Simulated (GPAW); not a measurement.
# Screening of a field by YCl3 monolayer, part 2 of 2

Wanted: the out-of-plane polarisability of YCl3 monolayer.

GPAW 26.7.0; GPAW, PAW setups; layer in a repeated cell with vacuum, relaxation of atoms and in-plane cell (the session's first sound run).

So far, dipole along the normal (e·Å): step 2 (relaxing the atoms) -5.3e-4; step 3 (plane waves, PBE) 6.4e-5; step 4 (field on) -0.176; step 5 (In a field) -0.0882.

## (7) In a field

Level of this step: GPAW, PAW setups; slab in vacuum (GPAW).

File run.py:

```python
import json
import numpy as np
from ase import Atoms
from gpaw import GPAW, PW
from gpaw.external import ConstantElectricField

slab = Atoms(
    ['Cl', 'Cl', 'Cl', 'Y', 'Y', 'Cl', 'Cl', 'Cl'],
    positions=[
        [4.34880, 0.00000, 7.00000],
        [-2.17440, 3.76617, 7.00000],
        [1.30472, 2.25985, 7.00000],
        [-0.00000, 4.01735, 8.49705],
        [3.47912, 2.00867, 8.49705],
        [2.60944, -0.00000, 9.99410],
        [-1.30472, 2.25985, 9.99410],
        [2.17440, 3.76617, 9.99410]],
    cell=[[6.95825, 0.0, 0.0], [-3.47912, 6.02602, 0.0], [0.0, 0.0, 16.9941]],
    pbc=[True, True, False])

slab.calc = GPAW(mode=PW(400), xc='PBE', kpts={'size': (6, 6, 1), 'gamma': True},
                 occupations={'name': 'fermi-dirac', 'width': 0.05}, nbands='160%',
                 convergence={'density': 1e-05}, maxiter=200,
                 poissonsolver={'dipolelayer': 'xy'},
                 external=ConstantElectricField(0.05, [0, 0, 1]),
                 symmetry={'tolerance': 1e-3}, txt='slab.txt')
result = {}
energy = slab.get_potential_energy()
fermi = slab.calc.get_fermi_level()
v = slab.calc.get_electrostatic_potential().mean((0, 1)) - fermi
n = slab.calc.get_pseudo_density().mean((0, 1))
L = slab.cell[2, 2]
z = np.arange(len(v)) * L / len(v)
low, high = slab.positions[:, 2].min(), slab.positions[:, 2].max()
below, above = np.interp([low - 4.8, high + 4.8], z, v)
slopes = [np.interp(x, z, np.gradient(v, z)) for x in (low - 4.8, high + 4.8)]
eps = np.array([[slab.calc.get_eigenvalues(k, s) for k in range(len(slab.calc.get_ibz_k_points()))]
                for s in range(slab.calc.get_number_of_spins())]) - fermi
top, bottom = eps[eps < 0].max(), eps[eps > 0].min()
dipole = slab.get_dipole_moment()[2]
print(f'energy {energy:.4f} eV, Fermi level {fermi:.4f} eV, dipole {dipole:.5f} e A')
print(f'potential 4.8 A off the faces, from the Fermi level: lower {below:.4f} eV, upper {above:.4f} eV')
print(f'slope of the potential there: lower {slopes[0]:.5f}, upper {slopes[1]:.5f} eV/A')
print(f'nearest levels on the mesh: {top:.4f} and {bottom:.4f} eV')
print('magnetic moment', round(slab.get_magnetic_moment(), 3))
result.update(energy=energy, fermi=fermi, dipole=dipole, below=below, above=above, slopes=slopes, edges=[top, bottom],
              z=z.tolist(), v=v.tolist(), n=n.tolist(), positions=slab.positions.tolist(),
              forces=slab.get_forces(apply_constraint=False).tolist(), moments=slab.get_magnetic_moments().tolist())
json.dump(result, open('result.json', 'w'))
```

Run with:

```bash
$ OMP_NUM_THREADS=1 OPENBLAS_NUM_THREADS=1 python run.py
```

The program printed:

```text
energy -38.6246 eV, Fermi level -3.2811 eV, dipole 0.04407 e A
potential 4.8 A off the faces, from the Fermi level: lower 6.1653 eV, upper 5.9750 eV
slope of the potential there: lower -0.00005, upper 0.00004 eV/A
nearest levels on the mesh: -2.3188 and 2.8177 eV
magnetic moment 0.0
```

Wall time 5 min (1 thread of Arm Neoverse V1, shared host); peak memory 0.62 GiB.

## (8) In a field

run.py: that of step 7 with these lines changed.

```diff
@@ -24,3 +24,3 @@
                  poissonsolver={'dipolelayer': 'xy'},
-                 external=ConstantElectricField(0.05, [0, 0, 1]),
+                 external=ConstantElectricField(0.1, [0, 0, 1]),
                  symmetry={'tolerance': 1e-3}, txt='slab.txt')
```

The program printed:

```text
energy -38.6279 eV, Fermi level -3.2609 eV, dipole 0.08816 e A
potential 4.8 A off the faces, from the Fermi level: lower 6.2403 eV, upper 5.8598 eV
slope of the potential there: lower -0.00005, upper 0.00004 eV/A
nearest levels on the mesh: -2.3365 and 2.7973 eV
magnetic moment 0.0
```

Elapsed: 5 min, on 1 thread; peak memory 0.62 GiB.

The dipole is now 0.0882 e Å, against 6.4e-5 in the run without a field.

## (9) In a field

run.py: that of step 8 with these lines changed.

```diff
@@ -24,3 +24,3 @@
                  poissonsolver={'dipolelayer': 'xy'},
-                 external=ConstantElectricField(0.1, [0, 0, 1]),
+                 external=ConstantElectricField(0.2, [0, 0, 1]),
                  symmetry={'tolerance': 1e-3}, txt='slab.txt')
```

The program printed:

```text
energy -38.6411 eV, Fermi level -3.2057 eV, dipole 0.17635 e A
potential 4.8 A off the faces, from the Fermi level: lower 6.3757 eV, upper 5.6146 eV
slope of the potential there: lower -0.00006, upper 0.00004 eV/A
nearest levels on the mesh: -2.3818 and 2.7412 eV
magnetic moment 0.0
```

Wall time 5 min (1 thread); peak memory 0.62 GiB.

The dipole is now 0.176 e Å, against 6.4e-5 in the run without a field.

## (10) Field on

run.py: that of step 9 with these lines changed.

```diff
@@ -24,3 +24,3 @@
                  poissonsolver={'dipolelayer': 'xy'},
-                 external=ConstantElectricField(0.2, [0, 0, 1]),
+                 external=ConstantElectricField(0.3, [0, 0, 1]),
                  symmetry={'tolerance': 1e-3}, txt='slab.txt')
```

The program printed:

```text
energy -38.6631 eV, Fermi level -3.1445 eV, dipole 0.26458 e A
potential 4.8 A off the faces, from the Fermi level: lower 6.5054 eV, upper 5.3636 eV
slope of the potential there: lower -0.00006, upper 0.00003 eV/A
nearest levels on the mesh: -2.4278 and 2.6785 eV
magnetic moment 0.0
```

The job ended after 5 min (1 thread; peak memory 0.62 GiB).

The dipole is now 0.265 e Å, against 6.4e-5 in the run without a field.

## (11) The series

The members are put on one axis.

This step: induced dipole against applied field (GPAW 26.7.0).

The dipole along the normal by field:

```csv
field (V/Å),dipole along the normal (e·Å)
-0.200,-0.176
-0.100,-0.0882
-0.050,-0.0441
0.000,6.4e-5
0.050,0.0441
0.100,0.0882
0.200,0.176
0.300,0.265
```

## (12) What came out

* work function, both faces (Fermi level placed in the gap by the smearing): 5.79 eV
* ionisation energy from the upper face (highest filled level on the mesh): 8.39 eV
* electron affinity from the upper face (lowest empty Kohn-Sham level on the mesh): 3.25 eV
* dipole along the normal: 6.4e-5 e Å, near the numerical noise
* induced dipole per field: 0.882 e Å per V/Å
* out-of-plane polarisability per area, α/(ε0 A): 3.81 Å

In words: The field induces 0.882 e Å per V/Å, a polarisable thickness α/(ε0 A) of 3.81 Å beside 2.99 Å between the outermost nuclei. A perfect conductor would give the distance between its two image planes; a dielectric of thickness t gives t(1 - 1/ε). The levels nearest the Fermi level on the mesh lie 5.14 eV apart, so the slab is gapped there: the smearing puts the Fermi level inside the gap, and from either face the ionisation energy is the work function plus 2.6 eV. Both are Kohn-Sham levels on the mesh, and semilocal gaps are too small, so the affinity tends to come out too large and the ionisation energy too small. The induced dipole is linear in the field over this range. The layer's cell and atoms come from the relaxation; spin-orbit coupling and temperature are left out.

[Logs are printed without paths, hosts, clocks, repeated set-up lines and the standing remarks that a program may print on its own settings, such as how far it seeks lower states.]

[Hosts, paths, dates, database ids (printed as entryN), source tags and the programs' standing remarks are cut or masked in the printed files.]
